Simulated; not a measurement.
# Calculated records

```
! title: ReS2 monolayer (2H): the cell at rest
! method: DFT PBEsol, scalar-relativistic, plane waves, PAW; PAW set soft_1
! program: unnamed code
! settings of one run: cutoff 420 eV, 18×18×1 k-mesh, Methfessel-Paxton occupations, smearing width 0.2 eV, PAW set soft 1
! cost: 3 runs, 75 s in all on 4 threads of Arm Neoverse V1, shared host (the runs of this entry)
! notes: This run has no spin polarisation although its electron count is odd. Values taken over the cell’s volume include its vacuum. Spin-orbit coupling is left out, which can matter for the heavy elements here. The PAW files were made for PBE and serve the other functionals too. The starting cell was built on a prototype and not taken from a measurement.
! space group after relaxation (within 0.01 Å): P-6m2
! lattice constant a: 3.002 Å
! lattice constant b: 3.002 Å
! area per atom: 2.60 Å²
CELL_PARAMETERS angstrom
3.00238 0.00000 0.00000
-1.50119 2.60014 0.00000
0.00000 0.00000 30.00000
ATOMIC_POSITIONS crystal
Re 0.33333 0.66667 0.33333
S 0.66667 0.33333 0.38885
S 0.66667 0.33333 0.27781
```

[Logs are printed without paths, hosts, clocks, repeated set-up lines and the standing remarks that a program may print on its own settings, such as how far it seeks lower states.]

[Hosts, paths, dates, database ids (printed as entryN), source tags and the programs' standing remarks are cut or masked in the printed files.]
